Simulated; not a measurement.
# A SrO/KF heterostructure: alignment and tunnelling, part 3 of 4

Is the second crystal in SrO/KF a barrier for electrons, for holes, or both? The lead is SrO rock salt(001) and the layer set into it KF rock salt(001), on a common net of side 3.677 Å (+0.0 % and -4.1 % against typed lattice constants near PBE's). Layer spacings come from each crystal relaxed along the normal on that net, and the joins take the mean spacing. The first steps treat the bulk crystals alone. LDA has lattice constants of its own, so the true strain differs.

LDA DFT, plane waves, PAW files (the session's first sound run).

So far, slowest decay in the lead, at its filling level (Å⁻¹): step 6 (transmission through the layer, stack SrO 7 / KF 1, barrier …) 0.260.

### Step 7. Transmission through the layer, stack SrO 7 / KF 2, barrier thickness 5.11 Å

Level of this step: LDA DFT, plane waves, PAW files; ballistic transmission by layer matching, the first crystal as both leads.

System of this step: SrO (7) / KF (2). The cell holds 18 atoms: 7 O, 7 Sr, 2 F and 2 K. Cell: a = 3.677 Å, b = 3.677 Å, c = 22.801 Å, α = 85.4°, β = 85.4°, γ = 90.0°. Regions: 0: SrO, 14 atoms (7 O and 7 Sr); 1: KF, 4 atoms (2 F and 2 K). The structure's axis is c.

A thicker layer on the same net, with the same lead.

input.yaml

```yaml
crystal:
  lattice:
    - [3.677, 0.0, 0.0]
    - [0.0, 3.677, 0.0]
    - [1.8385, 1.8385, 22.6520805513]
  atoms:
    - { symbol: O, position: [0.0, 0.0, 0.0] }
    - { symbol: Sr, position: [0.5, 0.5, 0.0] }
    - { symbol: O, position: [0.4448102784, 0.4448102784, 0.1103794431] }
    - { symbol: Sr, position: [-0.0551897216, -0.0551897216, 0.1103794431] }
    - { symbol: O, position: [-0.1103794431, -0.1103794431, 0.2207588863] }
    - { symbol: Sr, position: [0.3896205569, 0.3896205569, 0.2207588863] }
    - { symbol: O, position: [0.3344308353, 0.3344308353, 0.3311383294] }
    - { symbol: Sr, position: [-0.1655691647, -0.1655691647, 0.3311383294] }
    - { symbol: O, position: [-0.2207588863, -0.2207588863, 0.4415177725] }
    - { symbol: Sr, position: [0.2792411137, 0.2792411137, 0.4415177725] }
    - { symbol: O, position: [0.2240513922, 0.2240513922, 0.5518972157] }
    - { symbol: Sr, position: [-0.2759486078, -0.2759486078, 0.5518972157] }
    - { symbol: O, position: [-0.3311383294, -0.3311383294, 0.6622766588] }
    - { symbol: Sr, position: [0.1688616706, 0.1688616706, 0.6622766588] }
    - { symbol: F, position: [0.1128488226, 0.1128488226, 0.7743023549] }
    - { symbol: K, position: [-0.3871511774, -0.3871511774, 0.7743023549] }
    - { symbol: F, position: [-0.443987152, -0.443987152, 0.8879743039] }
    - { symbol: K, position: [0.056012848, 0.056012848, 0.8879743039] }
kpoints:
  mp_grid: { grid: [8, 8, 1] }
scf:
  occupations: { method: fixed }
  max_iter: 120
hamiltonian:
  xc: lda
output:
  eigenvalues: true
  transmission:
    leads: [[6, 8]]
    kpoints: [[0.0, 0.0]]
    e_range: [-1.5, 5.0]
    de: 0.08
  write_potential: true
  write_density: true
  volumetric_format: npy
  elf: true
```

Run with:

```console
$ dft run input.yaml --threads 4 --pin off --max-ram 10240MiB --backend cpu --events-out ev --progress --plain --runs-dir out
```

Numbers of over 12 decimals in the logs are rounded to 6 here.

What it wrote:

```text
Warning: crystal.symmetry: narrowed to the stabiliser of the k-point mesh — unitary ops 16 → 4; excluded 12 operations that carry a point of the 8×8×1 mesh (shift [0, 0, 0]) off the mesh (the run samples exactly the mesh kpoints.mp_grid names, as under crystal.symmetry.detect: false, and its converged state has the mesh's symmetry, not the crystal's; ε∞, the Born charges and the force constants of a linear response (`dielectric:` by the response, `phonons.method: dfpt`) are averaged over those of the crystal's operations that the state keeps within a tolerance, where `mesh_tensors`, `unaveraged_element` or `gamma_mean_max_change_ev_ang2` stands beside them; [rest of the remark cut]
[...]
Crystal: 18 atoms, lattice volume = 306.264 Å³
Basis set: ecut = 420 eV, 5967 PW (Γ)
Bands: 90, of which v1, the nominal top of the filled ones, is band 72 counted from 1 (71 counted from 0)
Symmetry: 4 space group operations
k-points: 21 of 64
[...]
SCF iter   1: F=—  HF=-32605.023300 eV  |F-HF|=—  |Δ(HF+E_count)|=         —  Δρ=1.68e-2  dr2=8.28e-1  ethr=1.77e-3  ⟨swp⟩=6.5  Hψ=7889  notcnv=0  defer=304
[...]
SCF iter   8: F=-32604.832841 eV  HF=-32604.832841 eV  |F-HF|=8.22e-8  |Δ(HF+E_count)|=   3.89e-7  Δρ=5.83e-6  dr2=9.15e-8  ethr=6.94e-11  ⟨swp⟩=15.8  Hψ=12021  notcnv=0
SCF 1 converged in 8 iterations: F = -32604.832841 eV  dr2 = 9.15e-8
[...]
transmission: 5 of 42 steps passed
transmission: 13 of 42 steps passed
[...]
transmission: 42 of 42 steps passed
SCF converged after 8 iterations
Free energy (F): -32604.832841 eV
[...]
Internal energy: -32604.832841 eV  (E = F + TS)
E sigma→0 (E₀):  -32604.832841 eV
Fermi energy:    6.956296 eV
[...]
--- Band table (eV; the first three rows and the last of 21) ---
  k-point 0: bands = [... 68 lower, 6.9511, 6.9511, 6.9563, 6.9563, 10.0252, 10.2496, 10.5771, 10.6207, ... 14 higher]
  k-point 1: bands = [... 68 lower, 6.6634, 6.7963, 6.8007, 6.8705, 10.4417, 10.6535, 10.9860, 11.0140, ... 14 higher]
  k-point 2: bands = [... 68 lower, 6.4558, 6.5250, 6.5526, 6.7846, 11.5064, 11.6879, 11.8851, 11.9854, ... 14 higher]
  k-point 20: bands = [... 68 lower, 6.7597, 6.7599, 6.7651, 6.9524, 10.2722, 10.2964, 10.7479, 10.8395, ... 14 higher]
--- Transmission ---
  basis      : 121 plane waves across, 42 finite elements along
  points     : 1, as listed
[...]
channels       : 0.000000e0 a spin
[...]
slowest decay  : 0.2580 /Å at (0.0000, 0.0000)
  junction   : crystal 0 to crystal 0, 8.53 to 28.68 Å
    transmission   : 0.000000e0 a spin
[...]
```

Run time: 9.8 s. Hardware: 4 threads of Intel Xeon 6975P-C (Granite Rapids), shared host; peak memory 1.1 GiB; 37 s of CPU time.

This step gave:

```
free energy                      : -32604.8328 eV
Fermi energy                     : 6.956 eV
gap on the k-mesh                : 3.069 eV
potential step in the lower lead : 4.1 meV
```

One spin. The transmission, mean over the listed wavevectors by energy, zero at the highest filled level on the SCF mesh:

energy (eV), transmission, mean over the listed wavevectors and a bar:
```
    -1.50       0.00 
    -1.26       0.01 
    -1.02       0.02 
    -0.86       0.02 #
    -0.62       0.03 #
    -0.38       0.05 #
    -0.22       0.16 ####
    -0.14       0.14 ####
     0.02       0.01 
     0.10       0.00 
     0.26       0.00 
     0.50       0.00 
     0.74       0.00 
     0.98       0.00 
     1.22       0.00 
     1.38       0.00 
     1.62       0.00 
     1.86       0.00 
     2.10       0.00 
     2.26       0.00 
     2.50       0.00 
     2.74       0.00 
     2.98       0.00 
     3.22       0.00 
     3.38       0.00 
     3.62       0.00 
     3.86       0.81 ######################
     4.10       1.00 ###########################
     4.34       1.02 ############################
     4.50       1.03 ############################
     4.74       1.06 #############################
     4.98       1.09 ##############################
```

ELF in the ca plane at fractional y = 0.000, with atoms of O within 0.2 Å of it. It is the smooth field of the valence electrons, not physical close to the nuclei.

Ten even steps from '0' (0.00) to '9' (0.87), each cell a mean:
```
89996115664200011000013431014777303899971498
89997127887510355200011100000122101589840379
79996126887510477410133321000000000012200256
25652013554300244300133321000000000000000012
01110001111000011100011110000000000000000000
11221000232001223210013320000111000011000011
13332101565202577641168973014665201466510244
01121001465202688861389997127998403899951378
11110000122101467751289997138999615998971499
57862001111000123320158995027999505998982497
```
Columns run along c (16.0 Å, from fractional 0.30 to 1.00 of the cell), rows up along a (3.7 Å).

Electrostatic potential energy in the ca plane at fractional y = 0.000, with atoms of O within 0.2 Å of it. With pseudopotentials it is smooth inside the atoms' cores, unlike the true potential.

Ten even steps from '0' (-34 eV) to '9' (12 eV), each cell a mean:
```
51037899999999888999988778999999998620269971
50016899999999877899999999999999999876789997
63137899999998777789999999999999999998999999
87678999999999877889999999999999999999999999
98889999999999988999999999999999999999999999
99999998888899999999988789999999999999999999
99999998777899999999874468999999999877899999
99999998777899999999850027899548998632589999
88889999888899999999850016898215998300169983
76578999999999999999874357899526998300059960
```
Columns run along c (16.0 Å, from fractional 0.30 to 1.00 of the cell; values clipped at the 3rd and 97th percentile), rows up along a (3.7 Å).

Valence density in the ca plane at fractional y = 0.000, with atoms of O within 0.2 Å of it. It is the smooth field of the valence electrons, not physical close to the nuclei.

Values in e/Å³, 6 rows by 16 columns, each cell a mean:
```
1.5 0.9 0.2 0.4 0.1 0.2 0.2 0.1 0.3 0.1 0.2 0.3 0.2 1.8 0.5 1.5
1.1 0.8 0.2 0.5 0.1 0.3 0.2 0.1 0.1 0.0 0.1 0.0 0.0 0.2 0.1 0.2
0.2 0.2 0.1 0.2 0.1 0.2 0.2 0.1 0.1 0.0 0.0 0.0 0.0 0.0 0.0 0.0
0.1 0.1 0.1 0.3 0.1 0.2 0.2 0.2 0.5 0.1 0.2 0.1 0.0 0.2 0.0 0.1
0.1 0.1 0.1 0.4 0.1 0.4 0.4 0.4 1.7 0.3 1.1 1.0 0.3 1.8 0.4 0.5
0.5 0.3 0.1 0.2 0.1 0.2 0.2 0.3 1.3 0.3 1.6 1.7 0.6 3.7 0.9 2.3
```
Columns run along c (16.0 Å, from fractional 0.30 to 1.00 of the cell), rows up along a (3.7 Å).

At the listed wavevectors the lead's channels close after +0.02 eV and open again at +3.06 eV (grid energies). At +3.26 eV, 0.2 eV over the upper of these grid energies, the mean transmission is 0.0012, and at -0.18 eV it is 0.15. In the worse lead the potential repeats within 4.1 meV, which the program lets pass.

### Step 8. T(E) of the stack, stack SrO 7 / KF 3, barrier thickness 7.69 Å

System of this step: SrO (7) / KF (3). The cell holds 20 atoms: 7 O, 7 Sr, 3 F and 3 K. Its edges and angles: a = 3.677 Å, b = 3.677 Å, c = 25.227 Å, α = 90.0°, β = 90.0°, γ = 90.0°. Regions: 0: SrO, 14 atoms (7 O and 7 Sr); 1: KF, 6 atoms (3 F and 3 K). The structure's axis is c.

A thicker layer on the same net, with the same lead.

input.yaml

```yaml
crystal:
  lattice:
    - [3.677, 0.0, 0.0]
    - [0.0, 3.677, 0.0]
    - [0.0, 0.0, 25.2269866974]
  atoms:
    - { symbol: O, position: [0.0, 0.0, 0.0] }
    - { symbol: Sr, position: [0.5, 0.5, 0.0] }
    - { symbol: O, position: [0.5, 0.5, 0.0991130676] }
    - { symbol: Sr, position: [0.0, 0.0, 0.0991130676] }
    - { symbol: O, position: [0.0, 0.0, 0.1982261351] }
    - { symbol: Sr, position: [0.5, 0.5, 0.1982261351] }
    - { symbol: O, position: [0.5, 0.5, 0.2973392027] }
    - { symbol: Sr, position: [0.0, 0.0, 0.2973392027] }
    - { symbol: O, position: [0.0, 0.0, 0.3964522703] }
    - { symbol: Sr, position: [0.5, 0.5, 0.3964522703] }
    - { symbol: O, position: [0.5, 0.5, 0.4955653378] }
    - { symbol: Sr, position: [0.0, 0.0, 0.4955653378] }
    - { symbol: O, position: [0.0, 0.0, 0.5946784054] }
    - { symbol: Sr, position: [0.5, 0.5, 0.5946784054] }
    - { symbol: F, position: [0.5, 0.5, 0.6952696937] }
    - { symbol: K, position: [0.0, 0.0, 0.6952696937] }
    - { symbol: F, position: [0.0, 0.0, 0.7973392027] }
    - { symbol: K, position: [0.5, 0.5, 0.7973392027] }
    - { symbol: F, position: [0.5, 0.5, 0.8994087117] }
    - { symbol: K, position: [0.0, 0.0, 0.8994087117] }
kpoints:
  mp_grid: { grid: [8, 8, 1] }
scf:
  occupations: { method: fixed }
  max_iter: 120
hamiltonian:
  xc: lda
output:
  eigenvalues: true
  transmission:
    leads: [[6, 8]]
    kpoints: [[0.0, 0.0]]
    e_range: [-1.5, 5.0]
    de: 0.08
  write_potential: true
  write_density: true
  volumetric_format: npy
```

What it wrote:

```text
[...]
Crystal: 20 atoms, lattice volume = 341.077 Å³
Basis set: ecut = 420 eV, 6685 PW (Γ)
Bands: 100, of which v1, the nominal top of the filled ones, is band 80 counted from 1 (79 counted from 0)
Symmetry: 16 space group operations
[...]
k-points: 15 of 64
[...]
k-point 14: bands = [... 76 lower, 6.5131, 6.5236, 6.5236, 6.7203, 10.0415, 10.0415, 10.5672, 10.5672, ... 16 higher]
--- Transmission ---
  basis      : 121 plane waves across, 46 finite elements along
  points     : 1, as listed
[...]
channels       : 0.000000e0 a spin
[...]
slowest decay  : 0.2581 /Å at (0.0000, 0.0000)
  junction   : crystal 0 to crystal 0, 8.53 to 31.25 Å
    transmission   : 0.000000e0 a spin
[...]
[key lines of the parts left out:]
SCF converged after 9 iterations
Free energy (F): -34897.607854 eV
Fermi energy:    6.720298 eV
```

Run time: 9.2 s. Hardware: 4 threads; peak memory 1.1 GiB; 35 s of CPU time.

At the listed wavevectors the lead's channels close after +0.02 eV and open again at +3.06 eV (grid energies). At +3.26 eV, 0.2 eV over the upper of these grid energies, the mean transmission is 2.8e-5, and at -0.18 eV it is 0.032. In the worse lead the potential repeats within 4.1 meV, which the program lets pass.

### Step 9. T(E) of the stack, stack SrO 7 / KF 4, barrier thickness 10.26 Å

System of this step: SrO (7) / KF (4). The cell holds 22 atoms: 7 O, 7 Sr, 4 F and 4 K. Cell: a = 3.677 Å, b = 3.677 Å, c = 27.923 Å, α = 86.2°, β = 86.2°, γ = 90.0°. Regions: 0: SrO, 14 atoms (7 O and 7 Sr); 1: KF, 8 atoms (4 F and 4 K). The structure's axis is c.

A thicker layer on the same net, with the same lead.

input.yaml

```yaml
crystal:
  lattice:
    - [3.677, 0.0, 0.0]
    - [0.0, 3.677, 0.0]
    - [1.8385, 1.8385, 27.8018928433]
  atoms:
    - { symbol: O, position: [0.0, 0.0, 0.0] }
    - { symbol: Sr, position: [0.5, 0.5, 0.0] }
    - { symbol: O, position: [0.4550332049, 0.4550332049, 0.0899335902] }
    - { symbol: Sr, position: [-0.0449667951, -0.0449667951, 0.0899335902] }
    - { symbol: O, position: [-0.0899335902, -0.0899335902, 0.1798671803] }
    - { symbol: Sr, position: [0.4100664098, 0.4100664098, 0.1798671803] }
    - { symbol: O, position: [0.3650996147, 0.3650996147, 0.2698007705] }
    - { symbol: Sr, position: [-0.1349003853, -0.1349003853, 0.2698007705] }
    - { symbol: O, position: [-0.1798671803, -0.1798671803, 0.3597343607] }
    - { symbol: Sr, position: [0.3201328197, 0.3201328197, 0.3597343607] }
    - { symbol: O, position: [0.2751660246, 0.2751660246, 0.4496679509] }
    - { symbol: Sr, position: [-0.2248339754, -0.2248339754, 0.4496679509] }
    - { symbol: O, position: [-0.2698007705, -0.2698007705, 0.539601541] }
    - { symbol: Sr, position: [0.2301992295, 0.2301992295, 0.539601541] }
    - { symbol: F, position: [0.1845617776, 0.1845617776, 0.6308764447] }
    - { symbol: K, position: [-0.3154382224, -0.3154382224, 0.6308764447] }
    - { symbol: F, position: [-0.361746331, -0.361746331, 0.7234926619] }
    - { symbol: K, position: [0.138253669, 0.138253669, 0.7234926619] }
    - { symbol: F, position: [0.0919455604, 0.0919455604, 0.8161088791] }
    - { symbol: K, position: [-0.4080544396, -0.4080544396, 0.8161088791] }
    - { symbol: F, position: [-0.4543625482, -0.4543625482, 0.9087250963] }
    - { symbol: K, position: [0.0456374518, 0.0456374518, 0.9087250963] }
kpoints:
  mp_grid: { grid: [8, 8, 1] }
scf:
  occupations: { method: fixed }
  max_iter: 120
hamiltonian:
  xc: lda
output:
  eigenvalues: true
  transmission:
    leads: [[6, 8]]
    kpoints: [[0.0, 0.0]]
    e_range: [-1.5, 5.0]
    de: 0.08
  write_potential: true
  write_density: true
  volumetric_format: npy
```

What it wrote:

```text
[...]
Crystal: 22 atoms, lattice volume = 375.891 Å³
Basis set: ecut = 420 eV, 7345 PW (Γ)
Bands: 110, of which v1, the nominal top of the filled ones, is band 88 counted from 1 (87 counted from 0)
Symmetry: 4 space group operations
k-points: 21 of 64
[...]
k-point 20: bands = [... 84 lower, 6.3270, 6.3276, 6.3276, 6.5186, 9.8482, 9.8500, 10.3519, 10.3614, ... 18 higher]
--- Transmission ---
  basis      : 121 plane waves across, 49 finite elements along
  points     : 1, as listed
[...]
channels       : 0.000000e0 a spin
[...]
slowest decay  : 0.2580 /Å at (0.0000, 0.0000)
  junction   : crystal 0 to crystal 0, 8.53 to 33.83 Å
    transmission   : 0.000000e0 a spin
[...]
[key lines of the parts left out:]
SCF converged after 9 iterations
Free energy (F): -37190.385930 eV
Fermi energy:    6.520913 eV
```

Elapsed: 14 s, on 4 threads; peak memory 1.5 GiB.

At the listed wavevectors the lead's channels close after +0.02 eV and open again at +3.06 eV (grid energies). At +3.26 eV, 0.2 eV over the upper of these grid energies, the mean transmission is 6.2e-7, and at -0.18 eV it is 0.0020. In the worse lead the potential repeats within 4.1 meV, which the program lets pass.

### Step 10. Transmission through the layer, stack SrO 7 / KF 5, barrier thickness 12.84 Å

System of this step: SrO (7) / KF (5). The cell holds 24 atoms: 7 O, 7 Sr, 5 F and 5 K. Cell: a = 3.677 Å, b = 3.677 Å, c = 30.377 Å, α = 90.0°, β = 90.0°, γ = 90.0°. Regions: 0: SrO, 14 atoms (7 O and 7 Sr); 1: KF, 10 atoms (5 F and 5 K). The structure's axis is c.

A thicker layer on the same net, with the same lead.

input.yaml

```yaml
crystal:
  lattice:
    - [3.677, 0.0, 0.0]
    - [0.0, 3.677, 0.0]
    - [0.0, 0.0, 30.3767989894]
  atoms:
    - { symbol: O, position: [0.0, 0.0, 0.0] }
    - { symbol: Sr, position: [0.5, 0.5, 0.0] }
    - { symbol: O, position: [0.5, 0.5, 0.0823103197] }
    - { symbol: Sr, position: [0.0, 0.0, 0.0823103197] }
    - { symbol: O, position: [0.0, 0.0, 0.1646206395] }
    - { symbol: Sr, position: [0.5, 0.5, 0.1646206395] }
    - { symbol: O, position: [0.5, 0.5, 0.2469309592] }
    - { symbol: Sr, position: [0.0, 0.0, 0.2469309592] }
    - { symbol: O, position: [0.0, 0.0, 0.3292412789] }
    - { symbol: Sr, position: [0.5, 0.5, 0.3292412789] }
    - { symbol: O, position: [0.5, 0.5, 0.4115515986] }
    - { symbol: Sr, position: [0.0, 0.0, 0.4115515986] }
    - { symbol: O, position: [0.0, 0.0, 0.4938619184] }
    - { symbol: Sr, position: [0.5, 0.5, 0.4938619184] }
    - { symbol: F, position: [0.5, 0.5, 0.5773998544] }
    - { symbol: K, position: [0.0, 0.0, 0.5773998544] }
    - { symbol: F, position: [0.0, 0.0, 0.6621654068] }
    - { symbol: K, position: [0.5, 0.5, 0.6621654068] }
    - { symbol: F, position: [0.5, 0.5, 0.7469309592] }
    - { symbol: K, position: [0.0, 0.0, 0.7469309592] }
    - { symbol: F, position: [0.0, 0.0, 0.8316965116] }
    - { symbol: K, position: [0.5, 0.5, 0.8316965116] }
    - { symbol: F, position: [0.5, 0.5, 0.9164620639] }
    - { symbol: K, position: [0.0, 0.0, 0.9164620639] }
kpoints:
  mp_grid: { grid: [8, 8, 1] }
scf:
  occupations: { method: fixed }
  max_iter: 120
hamiltonian:
  xc: lda
output:
  eigenvalues: true
  dos: { projected: true, e_range: [-5, 7], de: 0.05 }
  transmission:
    leads: [[6, 8]]
    kpoints: [[0.0, 0.0]]
    e_range: [-1.5, 5.0]
    de: 0.08
  write_potential: true
  write_density: true
  volumetric_format: npy
checkpoint:
  write: b5.run
  compress: false
  write_wavefunctions: false
```

What it wrote:

```text
[...]
Crystal: 24 atoms, lattice volume = 410.704 Å³
Basis set: ecut = 420 eV, 8053 PW (Γ)
Bands: 120, of which v1, the nominal top of the filled ones, is band 96 counted from 1 (95 counted from 0)
Symmetry: 16 space group operations
[...]
k-points: 15 of 64
[...]
k-point 14: bands = [... 92 lower, 6.1641, 6.1653, 6.1653, 6.3565, 9.6866, 9.6866, 10.1959, 10.1959, ... 20 higher]
--- Transmission ---
  basis      : 121 plane waves across, 54 finite elements along
  points     : 1, as listed
[...]
channels       : 0.000000e0 a spin
[...]
slowest decay  : 0.2580 /Å at (0.0000, 0.0000)
  junction   : crystal 0 to crystal 0, 8.53 to 36.40 Å
    transmission   : 0.000000e0 a spin
[...]
[key lines of the parts left out:]
SCF converged after 11 iterations
Free energy (F): -39483.163088 eV
Fermi energy:    6.358513 eV
```

Elapsed: 15 s, on 4 threads; peak memory 1.5 GiB; 58 s of CPU time.

At the listed wavevectors the lead's channels close after +0.02 eV and open again at +3.06 eV (grid energies). At +3.26 eV, 0.2 eV over the upper of these grid energies, the mean transmission is 1.4e-8, and at -0.18 eV it is 2.6e-4. In the worse lead the potential repeats within 4.1 meV, which the program lets pass.

### Step 11. Comparing the runs

Times are for 4 threads of Intel Xeon 6975P-C (Granite Rapids), shared host. Results by setting:

| no. | barrier thickness (Å) | potential step in the lower lead (meV) | time | memory (GiB) |
| --- | --- | --- | --- | --- |
| 1 | 2.54 | 4.7 | 7 s | 0.88 |
| 2 | 5.11 | 4.1 | 9.8 s | 1.1 |
| 3 | 7.69 | 4.1 | 9.2 s | 1.1 |
| 4 | 10.26 | 4.1 | 14 s | 1.5 |
| 5 | 12.84 | 4.1 | 15 s | 1.5 |

The runs together. Transmission, mean over the listed wavevectors against energy, zero at the highest filled level on the SCF mesh:

| energy (eV) | 2.54 | 5.11 | 7.69 | 10.26 | 12.84 |
| --- | --- | --- | --- | --- | --- |
| -1.500 | 0.0572 | 0 | 0 | 0 | 0 |
| -1.020 | 0.415 | 0.0166 | 0.00223 | 1.7e-4 | 2.1e-5 |
| -0.460 | 1.00 | 0.0387 | 0.0106 | 4.8e-4 | 7.6e-5 |
| 0.020 | 0 | 0.0109 | 0.00102 | 1.1e-4 | 1.2e-5 |
| 0.500 | 0 | 0 | 0 | 0 | 0 |
| 0.980 | 0 | 0 | 0 | 0 | 0 |
| 1.460 | 0 | 0 | 0 | 0 | 0 |
| 2.020 | 0 | 0 | 0 | 0 | 0 |
| 2.500 | 0 | 0 | 0 | 0 | 0 |
| 2.980 | 0.0244 | 0 | 0 | 0 | 0 |
| 3.460 | 0.137 | 0.00293 | 8.3e-5 | 2.2e-6 | 6.2e-8 |
| 4.020 | 1.20 | 0.974 | 0.995 | 0.991 | 0.958 |
| 4.500 | 1.27 | 1.03 | 1.00 | 1.00 | 1.000 |

(Continued in part 4 of 4.)

[Logs are printed without paths, hosts, clocks, repeated set-up lines and the standing remarks that a program may print on its own settings, such as how far it seeks lower states.]

[Hosts, paths, dates, database ids (printed as entryN), source tags and the programs' standing remarks are cut or masked in the printed files.]
